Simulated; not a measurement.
**Metal on semiconductor: SiC/MoS2/TaC**

Wanted: barrier heights, local density of states and T(E) for SiC/MoS2/TaC. The semiconductor is SiC zinc blende(111), undoped, with its far face capped by hydrogen, and the metal is TaC rock salt(111), with MoS2 3R layers between them (two layers in the relaxed core). After relaxation the nearest pair at the metal is C–S at 2.93 Å, at a slant, too long for a bond. The common net has a side of 3.097 Å, which strains the semiconductor by +0.0 %, the layer between by -2.3 % and the metal by -2.2 %, against typed lattice constants near PBE's. The first steps treat the bulk crystals alone.

Program: an electronic-structure code. Level of theory: PBE+D3(BJ) DFT, plane waves, PAW files, in the first sound run; inputs show where later runs differ. Results are calculated unless marked as measured.

## 1. Starting point

It takes space group F-43m (No. 216, cubic). The conventional cell has a = 4.380 Å, b = 4.380 Å, c = 4.380 Å, α = 90.00°, β = 90.00°, γ = 90.00°. Nearest to Si lie 4 C at 1.90 Å. Nearest to C lie 4 Si at 1.90 Å. Farther neighbours are not listed.

As a file:

```cif
data_structure
_symmetry_space_group_name_H-M 'P 1'
_symmetry_Int_Tables_number 1
_cell_length_a 3.0970
_cell_length_b 3.0970
_cell_length_c 7.5866
_cell_angle_alpha 90.000
_cell_angle_beta 90.000
_cell_angle_gamma 120.000
_cell_volume 63.02
loop_
_atom_site_label
_atom_site_type_symbol
_atom_site_fract_x
_atom_site_fract_y
_atom_site_fract_z
_atom_site_occupancy
Si1 Si 0.00000 0.00000 0.00000 1
C2 C 0.00000 0.00000 0.25000 1
Si3 Si 0.33333 0.66667 0.33333 1
C4 C 0.33333 0.66667 0.58333 1
Si5 Si 0.66667 0.33333 0.66667 1
C6 C 0.66667 0.33333 0.91667 1
```

## 2. Layer spacing of the electrode, electrode SiC zinc blende(111)

The electrode is held to the junction's net and relaxed along the normal; its spacing is used for the ideal lead layers.

The input, input.yaml:

```yaml
crystal:
  lattice:
    - [3.097, 0.0, 0.0]
    - [-1.5485, 2.6820806755, 0.0]
    - [0.0, 0.0, 7.5866014998]
  atoms:
    - { symbol: Si, position: [0.0, 0.0, 0.0] }
    - { symbol: C, position: [0.0, 0.0, 0.25] }
    - { symbol: Si, position: [0.3333333333, 0.6666666667, 0.3333333333] }
    - { symbol: C, position: [0.3333333333, 0.6666666667, 0.5833333333] }
    - { symbol: Si, position: [0.6666666667, 0.3333333333, 0.6666666667] }
    - { symbol: C, position: [0.6666666667, 0.3333333333, 0.9166666667] }
kpoints:
  mp_grid: { grid: [12, 12, 4] }
scf:
  occupations: { method: fermi_dirac, width: 0.1 }
  max_iter: 150
hamiltonian:
  xc: pbe
  dispersion: d3bj
relax:
  f_tol: 0.01
  max_steps: 40
  cell: { fix: [a, b, angles] }
```

Run with:

```bash
dft run input.yaml --threads 4 --pin off --max-ram 16384MiB --backend cpu --events-out ev --progress --plain --runs-dir out
```

Numbers of over 12 decimals in the logs are rounded to 6 here.

What it wrote:

```text
Engine: dft, aarch64-unknown-linux-gnu
Pseudopotentials: kind: paw
Pseudopotential: Si, paw, valence charge 4, recommended cutoff 420 eV (normal), Si.paw
Pseudopotential: C, paw, valence charge 4, recommended cutoff 420 eV (normal), C.paw
Functional definition: PBE
  parameter kappa = 0.804
  parameter beta = 0.066725
  exchange = pbe_x(kappa = kappa, mu = beta*pi^2/3)
  correlation = pbe_c(beta = beta)
Crystal: 6 atoms, lattice volume = 63.017 Å³
Basis set: ecut = 420 eV, 1225 PW (Γ), exchange–correlation on 48×48×108 points (8 copies of the dense FFT grid, shifted against one another)
Bands: 18, of which v1, the nominal top of the filled ones, is band 12 counted from 1 (11 counted from 0)
Symmetry: 18 space group operations
Space group: R3m (ITA 160), of the structure as read, at distance tolerance 4.0e-5 Å
k-points: 69 of 576 (time reversal used)
Non-local potential: Si, projectors of the file, l = 0: 2, l = 1: 2, l = 2: 2
Non-local potential: C, projectors of the file, l = 0: 2, l = 1: 2, l = 2: 1
PAW form: soft (Blöchl's): semilocal exchange-correlation on the pseudo side does not see the compensation charge
PAW one-centre angular grid: Si, 110 points (default); XC on 64 Gauss nodes
PAW one-centre angular grid: C, 110 points (default); XC on 64 Gauss nodes
Initial density: superposition of atomic densities (neutral atoms: chi_scale 0, normalization atom), corrected by the library's trained network
Initial wavefunctions: pseudopotential atomic-orbital guess
Functional: x = pbe(κ = 0.804, μ = 0.219515), c = pbe(β = 0.066725)
SCF iter   1: F=—  HF=-2663.260620 eV  |F-HF|=—  |Δ(HF+E_count)|=         —  Δρ=2.38e-3  dr2=3.80e-3  ethr=1.77e-3  ⟨swp⟩=5.7  Hψ=7146  notcnv=0
preconditioner: auto → none  [insulator: Δε(μ)=1.348 eV  Ē_g=11.854 eV  σ=0.100 eV  W_gap=1.00  n_scr=4 (ndim 8)  ℏωp=22.9 eV  f_vac=0.000  D(μ)=0.00/eV (n_scr^D=0)  ε∞_Penn≈4.7]
SCF iter   2: F=—  HF=-2663.260552 eV  |F-HF|=—  |Δ(HF+E_count)|=   6.86e-5  Δρ=5.54e-4  dr2=5.85e-5  ethr=1.58e-5  ⟨swp⟩=2.3  Hψ=2590  notcnv=0
SCF iter   3: F=—  HF=-2663.260716 eV  |F-HF|=—  |Δ(HF+E_count)|=   1.65e-4  Δρ=2.58e-4  dr2=1.20e-5  ethr=2.44e-7  ⟨swp⟩=2.8  Hψ=1980  notcnv=0
iter 4 did not close the SCF: its close was put off for the readings that it lacked (scf_convergence_deferred on its scf_iter line)
SCF iter   4: F=-2663.260763 eV  HF=-2663.260762 eV  |F-HF|=1.88e-7  |Δ(HF+E_count)|=   4.61e-5  Δρ=1.36e-5  dr2=5.17e-8  ethr=5.01e-8  ⟨swp⟩=2.0  Hψ=1946  notcnv=0
iter 5 did not close the SCF: its close was put off for the readings that it lacked (scf_convergence_deferred on its scf_iter line)
SCF iter   5: F=-2663.260763 eV  HF=-2663.260763 eV  |F-HF|=7.41e-10  |Δ(HF+E_count)|=   2.12e-7  Δρ=1.49e-6  dr2=9.24e-10  ethr=2.16e-10  ⟨swp⟩=2.0  Hψ=1968  notcnv=0
SCF iter   6: F=-2663.260763 eV  HF=-2663.260763 eV  |F-HF|=3.05e-11  |Δ(HF+E_count)|=  8.72e-10  Δρ=2.40e-7  dr2=2.16e-11  ethr=3.85e-12  ⟨swp⟩=1.4  Hψ=3467  notcnv=0
SCF 1 converged in 6 iterations: F = -2663.260763 eV  dr2 = 2.16e-11
  greatest PAW one-centre occupation: 0.643 electrons in one spin orbital (limit 2), on the C atom at site 5 (counted from 0), in its partial waves of l = 0
relax step   1: F+E_penalty+E_count = -2663.26076253 eV  Δ(F+E_penalty+E_count) = +0.000e0 eV  max|allowed force component| = 5.992e-4 eV/Å  Δτ_max = 0.0000 Å  P = -4.555 GPa  Ω = 63.017 Å³  fix = [a, b, alpha, beta, gamma]  reactions: a -4.542, b -4.542 GPa  (6 SCF iters, dr2 threshold 1.00e-7 eV, accepted)
Crystal: 6 atoms, lattice volume = 62.565 Å³
Basis set: ecut = 420 eV, 1213 PW (Γ), exchange–correlation on 48×48×108 points (8 copies of the dense FFT grid, shifted against one another)
Initial density: handed on by an earlier stage of this run
Initial wavefunctions: those handed on with the density
iter 1 solved again at ethr=1.15e-5 eV; its pass at ethr=3.10e-3 eV (dr2=2.77e-3 eV) is discarded
SCF iter   1: F=—  HF=-2663.269685 eV  |F-HF|=—  |Δ(HF+E_count)|=         —  Δρ=2.01e-3  dr2=2.86e-3  ethr=1.15e-5  ⟨swp⟩=2.8  Hψ=7187  notcnv=0
preconditioner: auto → none  [insulator: Δε(μ)=1.332 eV  Ē_g=11.925 eV  σ=0.100 eV  W_gap=1.00  n_scr=4 (ndim 8)  ℏωp=23.0 eV  f_vac=0.000  D(μ)=0.00/eV (n_scr^D=0)  ε∞_Penn≈4.7]
SCF iter   2: F=—  HF=-2663.268826 eV  |F-HF|=—  |Δ(HF+E_count)|=   8.59e-4  Δρ=4.85e-4  dr2=1.13e-4  ethr=1.15e-5  ⟨swp⟩=2.1  Hψ=1886  notcnv=0
SCF iter   3: F=—  HF=-2663.268824 eV  |F-HF|=—  |Δ(HF+E_count)|=   2.03e-6  Δρ=1.54e-4  dr2=7.55e-6  ethr=4.73e-7  ⟨swp⟩=2.2  Hψ=2070  notcnv=0
iter 4 did not close the SCF: its close was put off for the readings that it lacked (scf_convergence_deferred on its scf_iter line)
SCF iter   4: F=-2663.268825 eV  HF=-2663.268825 eV  |F-HF|=1.08e-7  |Δ(HF+E_count)|=   1.43e-6  Δρ=2.11e-5  dr2=1.06e-7  ethr=3.15e-8  ⟨swp⟩=2.0  Hψ=2070  notcnv=0
iter 5 did not close the SCF: its close was put off for the readings that it lacked (scf_convergence_deferred on its scf_iter line)
SCF iter   5: F=-2663.268825 eV  HF=-2663.268825 eV  |F-HF|=1.18e-9  |Δ(HF+E_count)|=   1.19e-7  Δρ=1.90e-6  dr2=1.07e-9  ethr=4.43e-10  ⟨swp⟩=2.5  Hψ=2020  notcnv=0
SCF iter   6: F=-2663.268825 eV  HF=-2663.268825 eV  |F-HF|=1.36e-11  |Δ(HF+E_count)|=   1.42e-9  Δρ=1.93e-7  dr2=9.33e-12  ethr=4.48e-12  ⟨swp⟩=1.0  Hψ=3516  notcnv=0
SCF 2 converged in 6 iterations: F = -2663.268825 eV  dr2 = 9.33e-12
  greatest PAW one-centre occupation: 0.644 electrons in one spin orbital (limit 2), on the C atom at site 5 (counted from 0), in its partial waves of l = 0
relax step   2: F+E_penalty+E_count = -2663.26882530 eV  Δ(F+E_penalty+E_count) = -8.063e-3 eV  max|allowed force component| = 5.768e-2 eV/Å  Δτ_max = 0.0033 Å  P = -3.047 GPa  Ω = 62.565 Å³  energy of the carried Pulay correction = +8.085e-4 eV  fix = [a, b, alpha, beta, gamma]  reactions: a -4.094, b -4.094 GPa  (6 SCF iters, dr2 threshold 6.00e-7 eV, accepted)
Crystal: 6 atoms, lattice volume = 62.492 Å³
iter 1 solved again at ethr=3.71e-7 eV; its pass at ethr=3.10e-3 eV (dr2=8.91e-5 eV) is discarded
SCF iter   1: F=—  HF=-2663.269323 eV  |F-HF|=—  |Δ(HF+E_count)|=         —  Δρ=3.84e-4  dr2=9.75e-5  ethr=3.71e-7  ⟨swp⟩=2.8  Hψ=6924  notcnv=0
preconditioner: auto → none  [insulator: Δε(μ)=1.306 eV  Ē_g=11.926 eV  σ=0.100 eV  W_gap=1.00  n_scr=4 (ndim 8)  ℏωp=23.0 eV  f_vac=0.000  D(μ)=0.00/eV (n_scr^D=0)  ε∞_Penn≈4.7]
SCF iter   2: F=—  HF=-2663.269301 eV  |F-HF|=—  |Δ(HF+E_count)|=   2.19e-5  Δρ=9.94e-5  dr2=4.61e-6  ethr=3.71e-7  ⟨swp⟩=2.1  Hψ=1891  notcnv=0
iter 3 did not close the SCF: its close was put off for the readings that it lacked (scf_convergence_deferred on its scf_iter line)
SCF iter   3: F=-2663.269300 eV  HF=-2663.269300 eV  |F-HF|=9.93e-9  |Δ(HF+E_count)|=   1.41e-6  Δρ=2.48e-5  dr2=1.96e-7  ethr=1.92e-8  ⟨swp⟩=2.7  Hψ=2085  notcnv=0
iter 4 did not close the SCF: its close was put off for the readings that it lacked (scf_convergence_deferred on its scf_iter line)
SCF iter   4: F=-2663.269300 eV  HF=-2663.269300 eV  |F-HF|=3.39e-9  |Δ(HF+E_count)|=   3.68e-9  Δρ=4.71e-6  dr2=5.79e-9  ethr=8.15e-10  ⟨swp⟩=2.1  Hψ=2074  notcnv=0
iter 5 did not close the SCF: its close was put off for the readings that it lacked (scf_convergence_deferred on its scf_iter line)
SCF iter   5: F=-2663.269300 eV  HF=-2663.269300 eV  |F-HF|=1.15e-10  |Δ(HF+E_count)|=   3.78e-9  Δρ=5.50e-7  dr2=9.89e-11  ethr=2.41e-11  ⟨swp⟩=2.9  Hψ=2202  notcnv=0
SCF iter   6: F=-2663.269300 eV  HF=-2663.269300 eV  |F-HF|=4.55e-12  |Δ(HF+E_count)|=  1.29e-10  Δρ=8.87e-8  dr2=2.14e-12  ethr=1.00e-12  ⟨swp⟩=1.0  Hψ=3586  notcnv=0
SCF 3 converged in 6 iterations: F = -2663.269300 eV  dr2 = 2.14e-12
relax step   3: F+E_penalty+E_count = -2663.26929957 eV  Δ(F+E_penalty+E_count) = -4.743e-4 eV  max|allowed force component| = 3.655e-2 eV/Å  Δτ_max = 0.0003 Å  P = -2.797 GPa  Ω = 62.492 Å³  energy of the carried Pulay correction = +9.389e-4 eV  fix = [a, b, alpha, beta, gamma]  reactions: a -4.074, b -4.074 GPa  (6 SCF iters, dr2 threshold 6.00e-7 eV, accepted)
[...]
relax step   4: F+E_penalty+E_count = -2663.26942675 eV  Δ(F+E_penalty+E_count) = -1.272e-4 eV  max|allowed force component| = 3.366e-5 eV/Å  Δτ_max = 0.0009 Å  P = -2.755 GPa  Ω = 62.481 Å³  energy of the carried Pulay correction = +9.581e-4 eV  fix = [a, b, alpha, beta, gamma]  reactions: a -4.132, b -4.132 GPa  (6 SCF iters, dr2 threshold 1.46e-7 eV, accepted)
Initial wavefunctions: pseudopotential atomic-orbital guess (no wavefunctions were taken with the density)
iter 1 solved again at ethr=7.85e-8 eV; its pass at ethr=3.10e-3 eV (dr2=1.88e-5 eV) is discarded
SCF iter   1: F=—  HF=-2663.268558 eV  |F-HF|=—  |Δ(HF+E_count)|=         —  Δρ=4.28e-5  dr2=1.56e-7  ethr=7.85e-8  ⟨swp⟩=3.0  Hψ=10468  notcnv=0
preconditioner: auto → none  [insulator: Δε(μ)=1.310 eV  Ē_g=11.926 eV  σ=0.100 eV  W_gap=1.00  n_scr=4 (ndim 8)  ℏωp=23.0 eV  f_vac=0.000  D(μ)=0.00/eV (n_scr^D=0)  ε∞_Penn≈4.7]
SCF iter   2: F=—  HF=-2663.268567 eV  |F-HF|=—  |Δ(HF+E_count)|=   8.47e-6  Δρ=2.16e-5  dr2=3.44e-8  ethr=6.49e-10  ⟨swp⟩=2.0  Hψ=2064  notcnv=0
SCF iter   3: F=—  HF=-2663.268567 eV  |F-HF|=—  |Δ(HF+E_count)|=   1.42e-7  Δρ=3.02e-6  dr2=1.10e-9  ethr=1.43e-10  ⟨swp⟩=2.0  Hψ=2041  notcnv=0
SCF iter   4: F=—  HF=-2663.268567 eV  |F-HF|=—  |Δ(HF+E_count)|=   2.63e-9  Δρ=5.21e-7  dr2=6.32e-11  ethr=4.58e-12  ⟨swp⟩=2.2  Hψ=2003  notcnv=0
iter 5 did not close the SCF: its close was put off for the readings that it lacked (scf_convergence_deferred on its scf_iter line)
SCF iter   5: F=-2663.268567 eV  HF=-2663.268567 eV  |F-HF|=1.36e-12  |Δ(HF+E_count)|=  3.64e-11  Δρ=9.57e-8  dr2=2.11e-12  ethr=1.00e-12  ⟨swp⟩=1.0  Hψ=1242  notcnv=0
SCF iter   6: F=-2663.268567 eV  HF=-2663.268567 eV  |F-HF|=4.55e-13  |Δ(HF+E_count)|=  1.36e-12  Δρ=1.39e-8  dr2=3.87e-14  ethr=1.00e-12  ⟨swp⟩=2.3  Hψ=3641  notcnv=0
SCF 5 converged in 6 iterations: F = -2663.268567 eV  dr2 = 3.87e-14
relax step   5: F+E_penalty+E_count = -2663.26856672 eV  Δ(F+E_penalty+E_count) = +8.600e-4 eV  max|allowed force component| = 2.371e-5 eV/Å  Δτ_max = 0.0000 Å  P = -2.779 GPa  Ω = 62.481 Å³  fix = [a, b, alpha, beta, gamma]  reactions: a -4.147, b -4.147 GPa  stress off target by 4.38e-2 GPa on what of the cell is left free  SCF on the basis re-selected at this cell (its energy is not comparable with the rows above)  (6 SCF iters)
basis re-selected at this cell: Δ(F+E_penalty+E_count) = +8.600e-4 eV, ΔP = -0.024 GPa vs the last step (what re-selecting the basis moved, of the pressure what is left beyond the Pulay correction that the steps carried, after the strain that the cell walked since its last selection, with what the two solves' SCF thresholds leave and, on support functions, any second-order correction that the steps lacked; it is no m [...]
SCF converged after 6 iterations
Free energy (F): -2663.268567 eV
Harris-Foulkes:  -2663.268567 eV  (|F-HF|=4.55e-13)
Internal energy: -2663.268509 eV  (E = F + TS)
E sigma→0 (E₀):  -2663.268538 eV
Entropy (-TS):   -0.000058 eV (-0.010 meV/atom)
Fermi energy:    10.176135 eV
--- Per-component energies (eV) ---
  E_band       = 84.528992
  E_kinetic    = 406.109927
  E_local      = -314.411680  (includes V_loc(G=0)·N_el)
  E_nonlocal   = 155.304386
  E_hartree    = 96.363201
  E_xc         = -316.159897
  E_vxc        = -327.654188  (∫ρ·V_xc dr)
  E_paw        = -1836.181370  (= ΣΔE_a)
  E_vpaw       = -27.545893  (= ΣTr[D̂ρ^β])
  E_aug_tail   = 0.000035  (compensation charges beyond the density's cutoff)
  E_ewald      = -852.497800
  E_disp       = -1.795312  (pairwise vdW)
  E_smearing   = -0.000058  (= −TS)
  E_closure    = 0.000000  (closes the sum)
  Σ components = -2663.268567   (vs F -2663.268567, Δ=0.00e0)
--- Forces (eV/Å), atoms counted from 1 ---
  atom   1  Si     0.00000000    -0.00000000     0.00002384
  atom   2  C     -0.00000000     0.00000000    -0.00002357
  atom   3  Si     0.00000000    -0.00000000     0.00002384
  atom   4  C     -0.00000000     0.00000000    -0.00002357
  atom   5  Si     0.00000000    -0.00000000     0.00002384
  atom   6  C     -0.00000000     0.00000000    -0.00002357
  max |Σ_I F_I| component: 8.04e-7 eV/Å
--- Stress (GPa, compression-positive) ---
       -4.146619      -0.000000      -0.000000
       -0.000000      -4.146619       0.000000
       -0.000000       0.000000      -0.043772
  P = ⅓ Tr σ = -2.7790 GPa (-27.790 kbar)
--- Relaxed structure (4 steps of the walk, 4 accepted, 1 SCFs on fresh bases) ---
  F+E_penalty+E_count = -2663.26856672 eV   max|allowed force component| = 2.371e-5 eV/Å   (the final SCF, on the basis selected at the relaxed cell)
  cell:  # Å, volume = 62.4813 Å³
    - [3.097000, 0, 0]
    - [-1.548500, 2.682081, 0]
    - [0, 0, 7.522069]
  atoms:
    - { symbol: Si, position: [-1.0254456951337849e-19, 0, -0.000279885] }
    - { symbol: C, position: [1.0254456951337851e-19, 0, 0.250280] }
    - { symbol: Si, position: [0.333333, 0.666667, 0.333053] }
    - { symbol: C, position: [0.333333, 0.666667, 0.583613] }
    - { symbol: Si, position: [0.666667, 0.333333, 0.666387] }
    - { symbol: C, position: [0.666667, 0.333333, 0.916947] }
```

It took 8 s on 4 threads of Arm Neoverse V2, shared host; peak memory 0.42 GiB.

Relaxation path:

```csv
step,energy less that of the first step (eV),largest force component (eV/Å),pressure (GPa),volume (Å³)
1,0.0000,0.0006,-4.55,63.02
2,-0.0081,0.0577,-3.05,62.56
3,-0.0085,0.0365,-2.80,62.49
4,-0.0087,0.0000,-2.76,62.48
5*,-0.0078,0.0000,-2.78,62.48
```

Relaxation steps marked * repeat the geometry before them on a plane-wave basis chosen anew for their cell, so energy and pressure can jump there.

Forces are held to the 18 operations that the run works with; a distortion that breaks them can't arise in this run.

```csv
cell as run,before,after,change
a (Å),3.097,3.097,-0.0 %
b (Å),3.097,3.097,-0.0 %
c (Å),7.587,7.522,-0.9 %
volume (Å³/atom),10.50,10.41,-0.9 %
```

Final coordinates:

```xyz
6
Lattice="3.0970 0.0000 0.0000 -1.5485 2.6821 0.0000 0.0000 0.0000 7.5221" Properties=species:S:1:pos:R:3 pbc="T T T"
Si    0.0000    0.0000   -0.0021
C     0.0000    0.0000    1.8826
Si    0.0000    1.7881    2.5053
C     0.0000    1.7881    4.3900
Si    1.5485    0.8940    5.0126
C     1.5485    0.8940    6.8973
```

This step gave:

| Property | Result |
| --- | --- |
| free energy | -2663.2686 eV |
| Fermi energy | 10.18 eV |
| pressure | -2.779 GPa |

The relaxation ends with a largest force component of 2.4e-5 eV/Å.

(Part 1 of 5 ends here.)

[Logs are printed without paths, hosts, clocks, repeated set-up lines and the standing remarks that a program may print on its own settings, such as how far it seeks lower states.]

[Hosts, paths, dates, database ids (printed as entryN), source tags and the programs' standing remarks are cut or masked in the printed files.]
